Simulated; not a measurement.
# Simulated STM of Co monolayer on Ir(100), started ferromagnetic, part 2 of 2

Aim: Tersoff-Hamann images and vacuum spectra of Co monolayer on Ir(100), started ferromagnetic.

Plane-wave DFT, PBE, built-in PAW (the session's first sound run).

So far, work function, upper face (eV): step 2 (relaxing the slab) 4.38.

**3. Band densities for the images (continued)**

Band density in the ca plane at fractional y = 0.000, with atoms of Ir and Co within 0.2 Å of it.

Ten steps, logarithmic in the rise over the least value, from '0' (0.0 Å⁻³) to '9' (2.3 Å⁻³), each cell a mean:
```
13445541000023443200002587410000000000000000
12344420010012332101101244210000000000000000
01122111232111111013321111110000000000000000
00000012344310000134442100000000000000000000
00000013444420000244443100000000000000000000
00000013444310000134443100000000000000000000
00111101343210000124432001100000000000000000
11233210121112221012211122210000000000000000
12445431000013443100001465310000000000000000
13445542000024443200002698410000000000000000
```
Columns run along c (16.0 Å, from fractional 0.29 to 0.94 of the cell), rows up along a (3.8 Å). Atoms in or near the plane, at fractional coordinates: Ir at (0.35, 0.00), Ir at (0.42, 0.50), Ir at (0.50, 0.00), Ir at (0.58, 0.50), Co at (0.65, 0.00).

By hand: a state at energy E under a flat barrier decays with κ = 0.512 √(barrier in eV) Å⁻¹. For the window at +0.1 V the mean barrier is 4.37 − (+0.05) = 4.32 eV, so κ = 1.06 Å⁻¹ for states at the zone centre; the fit gives 1.09 Å⁻¹. It is larger, as for states with momentum along the surface, which decay faster.

Over the biases and setpoints the corrugation runs from 0.0040 to 0.27 Å.

**4. A changed input**

A run with a changed input: it repeats the earlier run that gave the images with kpoints.mp_grid.grid from [16, 16, 1] to [4, 4, 1]; its output block differs too.

File input.yaml:

```yaml
crystal:
  lattice:
    - [3.84, 0.0, 0.0]
    - [0.0, 3.84, 0.0]
    - [0.0, 0.0, 24.5574468085]
  atoms:
    - { symbol: Ir, position: [0.0, 0.0, 0.3461271877] }
    - { symbol: Ir, position: [0.5, 0.5, 0.3461271877] }
    - { symbol: Ir, position: [0.0, 0.5, 0.4243112112] }
    - { symbol: Ir, position: [0.5, 0.0, 0.4243112112] }
    - { symbol: Ir, position: [0.0, 0.0, 0.5033970057] }
    - { symbol: Ir, position: [0.5, 0.5, 0.5033970057] }
    - { symbol: Ir, position: [0.0, 0.5, 0.5838544512] }
    - { symbol: Ir, position: [0.5, 0.0, 0.5838544512] }
    - { symbol: Co, position: [0.0, 0.0, 0.6511879812], spin: 3.0 }
    - { symbol: Co, position: [0.5, 0.5, 0.6511879812], spin: 3.0 }
magnetization:
  spin_polarized: true
kpoints:
  mp_grid: { grid: [4, 4, 1] }
hamiltonian:
  xc: pbe
scf:
  occupations: { method: fermi_dirac, width: 0.05 }
  convergence: { dr2_threshold: 1.0e-09 }
  n_extra_bands: 22
efield:
  axis: 3
  dipole_correction: true
  ramp_position: 0.97
  ramp_width: 0.06
output:
  band_densities: [{ e_range: [-0.5, 0] }, { e_range: [0, 0.5] }]
  write_potential: true
  write_density: true
  volumetric_format: npy
```

Launch:

```
$ dft run input.yaml --threads 4 --pin off --max-ram 6144MiB --backend cpu --events-out ev --progress --plain --runs-dir out
```

It took 16 s on 4 threads of Intel Xeon Platinum 8488C (Sapphire Rapids), shared host; peak memory 1.3 GiB; 59 s of CPU time.

```csv
quantity,this run,earlier run,difference
"work function, upper face (eV)",4.303,4.366,-0.063
"work function, lower face (eV)",5.467,5.556,-0.088
dipole along the normal (e·Å),0.09488,0.09696,-0.0021
total moment (μB),4.715,4.119,0.60
decay constant at -0.5 V (Å⁻¹),1.060,1.084,-0.023
"corrugation at -0.5 V, setpoint from 2.5 Å (Å)",0.1282,0.04534,0.083
"corrugation at -0.5 V, setpoint from 2.5 Å, polarised tip (Å)",0.1240,0.05409,0.070
decay constant at +0.5 V (Å⁻¹),1.104,1.080,0.024
"corrugation at +0.5 V, setpoint from 2.5 Å (Å)",0.2043,0.2549,-0.051
```

What moves beyond 0.01 in its unit (for the dipole 0.5 % and 5e-5 e·Å, for corrugations under 0.1 Å a tenth of their size): total moment (+0.597 μB), corrugation at -0.5 V, setpoint from 2.5 Å (+0.0828 Å), corrugation at -0.5 V, setpoint from 2.5 Å, polarised tip (+0.0699 Å), work function, lower face (-0.0885 eV) and work function, upper face (-0.063 eV), among others.

The change shows in the results, which are not taken further.

**5. The same run with other settings: efield.ramp_width = 0.04**

Another changed input: it repeats the earlier run that gave the images with efield.ramp_width from 0.06 to 0.04; its output block differs too.

Changes to input.yaml since step 4:

```diff
@@ -19,3 +19,3 @@
 kpoints:
-  mp_grid: { grid: [4, 4, 1] }
+  mp_grid: { grid: [16, 16, 1] }
 hamiltonian:
@@ -30,3 +30,3 @@
   ramp_position: 0.97
-  ramp_width: 0.06
+  ramp_width: 0.04
 output:
```

Elapsed: 2.1 min, on 4 threads; peak memory 3.6 GiB; 8.4 min of CPU time.

This step gave:

* dipole along the normal: 0.09694 e·Å

Tip height over the top atom over a1 and a2. Constant current at the density 8.547e-04 e/Å^3, sample bias -0.5 V.

Values in Å, 12 rows by 16 columns, each cell a mean:
```
2.508 2.509 2.509 2.507 2.500 2.491 2.479 2.472 2.470 2.474 2.484 2.495 2.503 2.508 2.509 2.508
2.508 2.509 2.510 2.510 2.505 2.498 2.490 2.484 2.482 2.486 2.494 2.501 2.507 2.510 2.510 2.509
2.503 2.505 2.508 2.510 2.510 2.507 2.502 2.498 2.497 2.499 2.504 2.508 2.510 2.509 2.507 2.504
2.491 2.494 2.499 2.506 2.510 2.510 2.509 2.507 2.506 2.507 2.510 2.510 2.508 2.503 2.497 2.493
2.476 2.480 2.488 2.498 2.506 2.509 2.510 2.509 2.508 2.509 2.510 2.508 2.503 2.494 2.485 2.477
2.467 2.472 2.481 2.494 2.503 2.507 2.509 2.508 2.507 2.508 2.509 2.506 2.500 2.488 2.477 2.469
2.470 2.474 2.483 2.495 2.504 2.508 2.509 2.508 2.508 2.509 2.509 2.507 2.501 2.490 2.479 2.472
2.482 2.486 2.493 2.501 2.508 2.510 2.510 2.509 2.508 2.509 2.510 2.509 2.506 2.498 2.490 2.484
2.497 2.500 2.504 2.508 2.510 2.509 2.507 2.504 2.503 2.505 2.508 2.510 2.510 2.507 2.502 2.498
2.506 2.508 2.510 2.510 2.508 2.503 2.497 2.492 2.491 2.494 2.500 2.505 2.509 2.511 2.509 2.507
2.508 2.509 2.510 2.508 2.503 2.495 2.485 2.478 2.476 2.480 2.489 2.498 2.505 2.509 2.510 2.509
2.508 2.508 2.509 2.506 2.499 2.489 2.477 2.469 2.467 2.472 2.482 2.493 2.502 2.508 2.508 2.508
```
Columns: a1 from 0 to 0.963; rows upwards: a2 from 0 to 0.963.

Tip height over the top atom over a1 and a2. Constant current at the density 6.538e-04 e/Å^3, sample bias -0.5 V, tip polarisation 0.4 along the up spin.

Ten even steps from '0' (2.459 Å) to '9' (2.513 Å):
```
999999876431000013467899999
999999876532111123567899999
999999987543222234578999999
999999987654433445678999999
999999998776555567789999999
888999999877766777899999988
777889999988877888999998877
666778999999988999999987766
445567899999999999999876554
233457789999999999998775433
112346789999999999998764321
001245789999999999998754210
001235678999999999987653210
001235678999999999987653210
001245789999999999998754210
112346789999999999998764321
233457789999999999998775433
445567899999999999999876554
666778999999988999999987766
777889999988877888999998877
888999999877766777899999988
999999998776555567789999999
999999987654433445678999999
999999987543222234578999999
999999876532111123567899999
999999876431000013467899999
999999876421000012467899999
```
Columns: a1 from 0 to 0.963; rows upwards: a2 from 0 to 0.963.

Tip height over the top atom over a1 and a2. Constant current at the density 1.058e-03 e/Å^3, sample bias +0.5 V.

Ten even steps from '_' (2.35 Å) to '@' (2.61 Å):
```
@@@@@@@@%%##**++==--::..________..::--==++**##%%@@@@@@
@@@@@@%%%%##**++==--::....____....::--==++**##%%%%@@@@
@@@@%%%%####**++==--::::........::::--==++**####%%%%@@
%%%%%%####****++====----::::::::----====++****####%%%%
########****++++======------------======++++****######
**********++++++++++================++++++++++********
++++++++++++++++++++++++++****++++++++++++++++++++++++
============++++++********####********++++++==========
--------====++++****################****++++====------
::::::::--====++**####%%%%%%%%%%%%####**++====--::::::
......::----==++**##%%%%@@@@@@@@%%%%##**++==----::....
____....::--==++**##%%@@@@@@@@@@@@%%##**++==--::....__
______..::--==**####%%@@@@@@@@@@@@%%####**==--::..____
______..::--==**####%%@@@@@@@@@@@@%%####**==--::..____
____....::--==++**##%%@@@@@@@@@@@@%%##**++==--::....__
......::----==++**##%%%%@@@@@@@@%%%%##**++==----::....
::::::::--====++**####%%%%%%%%%%%%####**++====--::::::
--------====++++****################****++++====------
============++++++********####********++++++==========
++++++++++++++++++++++++++****++++++++++++++++++++++++
**********++++++++++================++++++++++********
########****++++======------------======++++****######
%%%%%%####****++====----::::::::----====++****####%%%%
@@@@%%%%####**++==--::::........::::--==++**####%%%%@@
@@@@@@%%%%##**++==--::....____....::--==++**##%%%%@@@@
@@@@@@@@%%##**++==--::..________..::--==++**##%%@@@@@@
@@@@@@@@%%##**++==--::..________..::--==++**##%%@@@@@@
```
Columns: a1 from 0 to 0.963; rows upwards: a2 from 0 to 0.963.

Tip height over the top atom over a1 and a2. Constant current at the density 8.660e-04 e/Å^3, sample bias +0.5 V, tip polarisation 0.4 along the up spin.

Values in Å, 12 rows by 16 columns, each cell a mean:
```
2.59 2.58 2.56 2.53 2.49 2.45 2.42 2.39 2.39 2.40 2.43 2.47 2.50 2.54 2.57 2.58
2.56 2.55 2.54 2.51 2.49 2.46 2.44 2.43 2.43 2.43 2.45 2.47 2.50 2.53 2.54 2.56
2.51 2.51 2.51 2.50 2.49 2.49 2.48 2.48 2.48 2.48 2.48 2.49 2.49 2.50 2.51 2.51
2.46 2.46 2.47 2.48 2.50 2.51 2.52 2.53 2.53 2.53 2.52 2.51 2.49 2.48 2.47 2.46
2.41 2.42 2.44 2.47 2.50 2.53 2.56 2.57 2.57 2.57 2.55 2.52 2.49 2.46 2.43 2.41
2.38 2.39 2.42 2.47 2.51 2.54 2.57 2.59 2.59 2.58 2.56 2.53 2.49 2.45 2.41 2.39
2.39 2.40 2.43 2.47 2.51 2.54 2.57 2.58 2.59 2.58 2.56 2.53 2.49 2.45 2.42 2.39
2.43 2.43 2.45 2.47 2.50 2.52 2.55 2.56 2.56 2.55 2.54 2.52 2.49 2.46 2.44 2.43
2.48 2.48 2.49 2.49 2.49 2.50 2.51 2.51 2.51 2.51 2.50 2.50 2.49 2.49 2.48 2.48
2.54 2.53 2.52 2.51 2.49 2.48 2.46 2.46 2.46 2.46 2.47 2.48 2.50 2.51 2.53 2.53
2.57 2.57 2.55 2.52 2.49 2.46 2.43 2.41 2.41 2.42 2.44 2.47 2.50 2.53 2.56 2.57
2.59 2.58 2.56 2.53 2.49 2.45 2.41 2.38 2.38 2.39 2.43 2.46 2.51 2.54 2.57 2.59
```
Columns: a1 from 0 to 0.963; rows upwards: a2 from 0 to 0.963.

```csv
quantity,this run,earlier run,difference
"work function, upper face (eV)",4.366,4.366,8.1e-5
"work function, lower face (eV)",5.556,5.556,-7.8e-5
dipole along the normal (e·Å),0.09694,0.09696,-1.3e-5
total moment (μB),4.119,4.119,-3.6e-6
decay constant at -0.5 V (Å⁻¹),1.084,1.084,4.1e-6
"corrugation at -0.5 V, setpoint from 2.5 Å (Å)",0.04534,0.04534,-2.4e-7
"corrugation at -0.5 V, setpoint from 2.5 Å, polarised tip (Å)",0.05409,0.05409,-2.2e-7
decay constant at +0.5 V (Å⁻¹),1.080,1.080,3.7e-6
"corrugation at +0.5 V, setpoint from 2.5 Å (Å)",0.2549,0.2549,5.7e-8
```

Nothing in the table moves by 0.01 in its unit (for the dipole 0.5 % and 5e-5 e·Å). The run took 18 SCF cycles against 19.

**6. What came out**

* work function: 4.37 eV
* filled states, sample bias -0.1 V, setpoint the mean density at 2.5 Å: corrugation 0.17 Å, highest over Co
* filled states, sample bias -0.1 V, setpoint the mean density at 4 Å: corrugation 0.023 Å, highest over Co
* filled states, sample bias -0.5 V, setpoint the mean density at 2.5 Å: corrugation 0.045 Å, highest 0.9 Å off the nearest upper atom (Co)
* filled states, sample bias -0.5 V, setpoint the mean density at 4 Å: corrugation 0.0040 Å, too flat to name a site
* filled states, sample bias -1 V, setpoint the mean density at 2.5 Å: corrugation 0.035 Å, highest 1.4 Å off the nearest upper atom (Co)
* filled states, sample bias -1 V, setpoint the mean density at 4 Å: corrugation 0.011 Å, highest over Ir
* empty states, sample bias +0.1 V, setpoint the mean density at 2.5 Å: corrugation 0.27 Å, highest over Co
* empty states, sample bias +0.1 V, setpoint the mean density at 4 Å: corrugation 0.046 Å, highest over Co
* empty states, sample bias +0.5 V, setpoint the mean density at 2.5 Å: corrugation 0.25 Å, highest over Co
* empty states, sample bias +0.5 V, setpoint the mean density at 4 Å: corrugation 0.047 Å, highest over Co
* empty states, sample bias +1 V, setpoint the mean density at 2.5 Å: corrugation 0.25 Å, highest over Co
* empty states, sample bias +1 V, setpoint the mean density at 4 Å: corrugation 0.046 Å, highest over Co

What this shows: The bright spots lie over Co or, by bias and height, over a point to the side of Co or, by bias and height, over a site between the upper atoms or, by bias and height, over Ir in the filled states and over Co in the empty states, with corrugations from 0.0040 to 0.27 Å. Between 3 and 5 Å the density falls as exp(−2κz) with κ from 1.05 to 1.13 Å⁻¹, so the current drops by a factor of 8.1 to 9.5 per ångström. A spin-polarised tip changes the corrugation; over all biases run the largest change is from 0.25 to 0.21 Å. Windows of 0.1 eV or less hold few states of the mesh, so their images are sensitive to sampling. The Tersoff-Hamann model takes an s-wave tip and leaves out forces between tip and sample. Images nearer than 3 Å are at the edge of what it can describe. The in-plane cell was held at the value typed in, not relaxed. The magnetic order is the one reached from the typed start; other orders were not compared. Spin-orbit coupling is left out, which matters for the bands of elements this heavy.

[Logs are printed without paths, hosts, clocks, repeated set-up lines and the standing remarks that a program may print on its own settings, such as how far it seeks lower states.]

[Hosts, paths, dates, database ids (printed as entryN), source tags and the programs' standing remarks are cut or masked in the printed files.]
